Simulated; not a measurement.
# (InAs)3(CdS)1 [001] superlattice, started as zinc blende: from the cell to its phonons, part 2 of 2

Wanted: phonon frequencies of (InAs)3(CdS)1 [001] superlattice, started as zinc blende and what follows from them.

DFT LDA, scalar-relativistic, plane waves, PAW.

So far. Step 3 (Relaxing to small forces for the phonons): The largest force component left is 0.40 meV/Å and the pressure is 0.001 GPa, within the tolerances set. The cell now holds 26.59 Å³/atom. The relaxed cell has a, b, c = 4.242, 4.263, 11.761 Å (conventional setting).

The structure was built from a prototype and need not be the compound's stable phase.

### Step 4. Linear response at the zone centre

The zone centre is the only wavevector solved here; it holds the modes that light can see, as far as symmetry allows. No field response is asked, since the mesh shows no gap.

Contents of input.yaml:

```yaml
crystal:
  lattice:
    - [2.999744657, 2.999744657, 0.0]
    - [-3.0146143273, 3.0146143273, 0.0]
    - [0.0, 0.0, 11.7606367185]
  atoms:
    - { symbol: As, position: [0.5, 1.0, 0.1191162483] }
    - { symbol: As, position: [0.0, 0.5, 0.3754255796] }
    - { symbol: As, position: [0.5, 1.0, 0.6315131816] }
    - { symbol: Cd, position: [0.5, 0.5, 0.7475696852] }
    - { symbol: In, position: [0.0, 0.0, -0.0053213766] }
    - { symbol: In, position: [0.5, 0.5, 0.2494963069] }
    - { symbol: In, position: [0.0, 0.0, 0.5062404659] }
    - { symbol: S, position: [0.0, 0.5, 0.8759599091] }
kpoints:
  mp_grid: { grid: [8, 8, 4] }
hamiltonian:
  xc: lda
scf:
  occupations: { method: methfessel_paxton, width: 0.15 }
output:
  eigenvalues: true
phonons:
  method: dfpt
```

On the command line:

```
$ dft run input.yaml --threads 8 --pin off --max-ram 14336MiB --backend cpu --events-out ev --progress --plain --runs-dir out
```

Numbers of over 12 decimals in the logs are rounded to 6 here.

Log:

```text
zone centre: on kpoints.mp_grid the ground state, and the responses unless they are solved on pairs of k-points, stand on 102 of the mesh's 256 k-points, reduced under 2 symmetry operations, with k and −k counted as one. Each operation leaves every solved displacement unchanged or reverses it
[...]
Crystal: 8 atoms, lattice volume = 212.705 Å³
Basis set: ecut = 420 eV, 4111 PW (Γ), exchange–correlation on 60×60×160 points (8 copies of the dense FFT grid, shifted against one another)
Bands: 66, of which v1, the nominal top of the filled ones, is band 55 counted from 1 (54 counted from 0)
Symmetry: 4 space group operations
k-points: 102 of 256 (irreducible under 2 space group operations, time reversal used)
[...]
SCF iter   1: F=—  HF=-39682.039768 eV  |F-HF|=—  |Δ(HF+E_count)|=         —  Δρ=7.33e-3  dr2=9.60e-2  ethr=1.77e-3  ⟨swp⟩=6.6  Hψ=24113  notcnv=0
[...]
SCF iter  12: F=-39682.009239 eV  HF=-39682.009239 eV  |F-HF|=7.28e-12  |Δ(HF+E_count)|=    0.00e0  S|Δr|=    0.00e0  Δρ=4.88e-8  dr2=6.89e-12  ethr=1.00e-12  ⟨swp⟩=10.0  Hψ=34758  notcnv=0
SCF 1 converged in 12 iterations: F = -39682.009239 eV  dr2 = 6.89e-12
[...]
DFPT response loops at Γ: preconditioner auto → Kerker (q_TF=auto, 2.444 Å⁻¹) (partly filled bands, converged f_vac=0.089); β = 1.00, the filter's whole step (`scf.mixing.beta` (0.50) is not read by the response loops under this deck's `scf.mixing.preconditioner`; to damp them name `kerker` or `kerker_dos`, under which they read `scf.mixing.beta`, and type it under 1.00, their step now; both keys bind the ground state too); Broyden in place of MSR1
SCF converged after 12 iterations
[...]
Free energy (F): -39682.009239 eV
[...]
Internal energy: -39682.010079 eV  (E = F + TS)
E sigma→0 (E₀):  -39682.009449 eV
Entropy (-TS):   0.000840 eV (0.105 meV/atom)
Fermi energy:    7.922503 eV
[...]
--- Band table (eV; the first three rows and the last of 102) ---
  k-point 0: bands = [... 51 lower, 6.5795, 7.1979, 7.5535, 7.5546, 7.9104, 9.1199, 9.5385, 9.9421, ... 7 higher]
  k-point 1: bands = [... 51 lower, 6.5546, 6.6911, 7.4501, 7.8271, 8.2344, 9.1333, 9.4891, 9.7575, ... 7 higher]
  k-point 2: bands = [... 51 lower, 6.7607, 6.8067, 7.3047, 7.7321, 8.8034, 9.0551, 9.4661, 9.5221, ... 7 higher]
  k-point 101: bands = [... 51 lower, 5.0878, 5.2928, 5.3094, 5.6636, 9.8283, 10.1400, 10.1427, 10.3925, ... 7 higher]
--- Phonons (Γ-DFPT): 16 representative perturbations + reference, on 102 of 256 k-points (Σ response iterations 56) ---
  k mesh reduced under 2 symmetry operations, with k and −k counted as one. Each operation leaves every solved displacement unchanged or reverses it
  ASR residual: 6.851e-5 → 0.000e0 eV/Å²; symmetrization residual: 1.588e-5 eV/Å²
  ASR residual per site (eV/Å²): 6.85e-5 3.63e-5 3.54e-5 3.46e-5 8.60e-6 2.22e-5 2.03e-5 6.70e-5
  Γ frequencies (cm⁻¹): 0.00 0.00 0.00 42.00 44.12 44.23 47.14 50.15 52.29 93.47 105.56 155.86 201.80 202.73 202.84 204.62 215.84 221.40 225.35 227.13 232.68 233.56 252.63 265.79
  non-analytic LO–TO correction: not included (Born effective charges unavailable; polar crystals: no LO–TO splitting at Γ)
```

Run time: 6 min. Hardware: 8 threads of Arm Neoverse V2, shared host; peak memory 4.7 GiB; 47 min of CPU time.

Reading the cycles: dr2 is the Hartree energy of the density residual (eV), the measure of convergence; HF is the Harris–Foulkes estimate of the energy, which meets the free energy F at convergence.

Numbers from this step:

- sum-rule residual before enforcement: 6.85e-5 eV/Å²
- point group: mm2
- highest optical mode at the zone centre (no LO-TO term): 265.8 cm⁻¹
- lowest optical zone-centre mode: 42 cm⁻¹

Patterns of degenerate modes are one choice out of their space. Modes at Γ, with each element's share of the kinetic energy:

```tsv
mode	frequency (cm⁻¹)	symmetry	As %	Cd %	In %	S %
1	0.0	acoustic	31	16	48	4
2	0.0	acoustic	31	16	48	4
3	0.0	acoustic	31	16	48	4
4	42.0	B2	34	45	20	0
5	44.1	B1	20	36	40	4
6	44.2	B2	31	2	67	0
7	47.1	B1	21	36	39	4
8	50.1	B1	33	0	67	0
9	52.3	B2	6	1	82	10
10	93.5	A1	32	23	45	0
11	105.6	A1	18	25	50	7
12	155.9	A1	6	28	65	1
13	201.8	A1	85	3	12	1
14	202.7	B1	7	11	6	76
15	202.8	B2	66	0	34	0
16	204.6	B2	63	0	33	3
17	215.8	A1	59	2	32	7
18	221.4	A1	65	2	33	0
19	225.3	B1	60	0	34	5
20	227.1	B1	63	1	31	6
21	232.7	B1	65	0	35	0
22	233.6	B2	63	36	0	1
23	252.6	B2	5	0	14	80
24	265.8	A1	5	1	16	79
```

Displacements in mode 4 (42.0 cm⁻¹), the largest set to 1:
```
As1  0.54 -0.54  0.00
As2  0.23 -0.23  0.00
As3 -0.89  0.89  0.00
Cd4 -1.00  1.00  0.00
In5  0.22 -0.22  0.00
In6  0.60 -0.60  0.00
In7  0.21 -0.21  0.00
S8   0.16 -0.16  0.00
```

Displacements in mode 6 (44.2 cm⁻¹), the largest set to 1:
```
As1  0.57 -0.57  0.00
As2 -0.82  0.82  0.00
As3  0.16 -0.16  0.00
Cd4  0.21 -0.21  0.00
In5  0.18 -0.18  0.00
In6  0.64 -0.64  0.00
In7 -1.00  1.00  0.00
S8   0.16 -0.16  0.00
```

Before it was imposed, the acoustic sum rule was missed by 6.9e-5 eV/Å². Small misses are needed for a sound result but don't prove that mesh and cutoff are converged. The lowest optical mode is real, 42.0 cm⁻¹.

### Step 5. Another isotope, element Cd, natural mass 112.414 amu

An isotope changes the mass and not the force constants, so no new electronic calculation is needed; the shifts show which modes move this element.

The same force constants with the mass of Cd changed from 112.414 to 115.905 u (phonopy, no LO-TO term). Both lists are sorted by frequency; levels can cross, so a row need not hold one and the same mode. Modes under 3 cm⁻¹ are left out. Isotope shifts, by row:

```tsv
q	rank	natural mass (cm⁻¹)	changed mass (cm⁻¹)
0 0 0	4	42	41.71
0 0 0	5	44.12	43.86
0 0 0	6	44.23	44.21
0 0 0	7	47.14	46.9
0 0 0	8	50.15	50.15
0 0 0	9	52.29	52.28
0 0 0	10	93.47	93.13
0 0 0	11	105.6	105.2
0 0 0	12	155.9	155.2
0 0 0	13	201.8	201.7
0 0 0	14	202.7	202.4
0 0 0	15	202.8	202.8
0 0 0	16	204.6	204.6
0 0 0	17	215.8	215.8
0 0 0	18	221.4	221.3
0 0 0	19	225.3	225.3
0 0 0	20	227.1	227.1
0 0 0	21	232.7	232.3
0 0 0	22	233.6	232.7
0 0 0	23	252.6	252.6
0 0 0	24	265.8	265.7
```

A mode of this element alone would shift by -1.52 %. The highest zone-centre frequency without the field goes from 265.8 to 265.7 cm⁻¹ (-0.0 %). The product of the frequency ratios over all optical modes at Γ is 0.962; the product rule, (m/m′)^(3k/2) (M′/M)^(3/2) with k = 1 such atoms and M the mass of the cell, gives 0.962.

### Step 6. Another isotope, element In, natural mass 114.818 amu

The same for In, from 114.82 to 112.90 u.

The same force constants with the mass of In changed from 114.818 to 112.904 u (phonopy, no LO-TO term). Both lists are sorted by frequency; levels can cross, so a row need not hold one and the same mode. Modes under 3 cm⁻¹ are left out. Isotope shifts, by row:

```tsv
q	rank	natural mass (cm⁻¹)	changed mass (cm⁻¹)
0 0 0	4	42	42.07
0 0 0	5	44.12	44.26
0 0 0	6	44.23	44.48
0 0 0	7	47.14	47.3
0 0 0	8	50.15	50.44
0 0 0	9	52.29	52.65
0 0 0	10	93.47	93.82
0 0 0	11	105.6	106
0 0 0	12	155.9	156.7
0 0 0	13	201.8	202
0 0 0	14	202.7	202.8
0 0 0	15	202.8	203.4
0 0 0	16	204.6	205.2
0 0 0	17	215.8	216.4
0 0 0	18	221.4	222
0 0 0	19	225.3	226
0 0 0	20	227.1	227.7
0 0 0	21	232.7	233.4
0 0 0	22	233.6	233.6
0 0 0	23	252.6	252.9
0 0 0	24	265.8	266.1
```

A mode of this element alone would shift by +0.84 %. The highest zone-centre frequency without the field goes from 265.8 to 266.1 cm⁻¹ (+0.1 %). The product of the frequency ratios over all optical modes at Γ is 1.066; the product rule, (m/m′)^(3k/2) (M′/M)^(3/2) with k = 3 such atoms and M the mass of the cell, gives 1.066.

### Step 7. Another isotope, element S, natural mass 32.06 amu

The same for S, from 32.06 to 33.97 u.

A mode of this element alone would shift by -2.85 %. The highest zone-centre frequency without the field goes from 265.8 to 259.9 cm⁻¹ (-2.2 %). The product of the frequency ratios over all optical modes at Γ is 0.921; the product rule, (m/m′)^(3k/2) (M′/M)^(3/2) with k = 1 such atoms and M the mass of the cell, gives 0.921.

### Step 8. What came out

| Item | Value |
| --- | --- |
| space group after relaxation (within 0.01 Å) | Pmm2 |
| volume per atom | 26.6 Å³ |
| electronic character | no gap on this mesh |
| highest optical mode at the zone centre (no LO-TO term) | 266 cm⁻¹ |
| lowest optical zone-centre mode | 42.0 cm⁻¹ |
| imaginary modes at Γ (the only wavevector solved) | none |

**Reading.** The structure is stable against zone-centre distortions, since no mode there is imaginary; other wavevectors were not solved, so zone-boundary instabilities are untested. The optical modes at Γ span 42 to 266 cm⁻¹. No dispersion was computed. The highest mode in this list at Γ, 265.8 cm⁻¹, is mostly motion of S (79 % of the kinetic energy). With no gap, or one that is small against the smearing, the frequencies hang on the k mesh and the smearing, most of all near Kohn anomalies. A semilocal functional can close a gap that the real compound would have, so the metallic treatment may be an artefact of the level. The starting cell was built on a prototype and not taken from a measurement, so the phase need not exist. These are harmonic frequencies at zero temperature: anharmonic shifts, linewidths and thermal expansion are left out.

[Logs are printed without paths, hosts, clocks, repeated set-up lines and the standing remarks that a program may print on its own settings, such as how far it seeks lower states.]

[Hosts, paths, dates, database ids (printed as entryN), source tags and the programs' standing remarks are cut or masked in the printed files.]
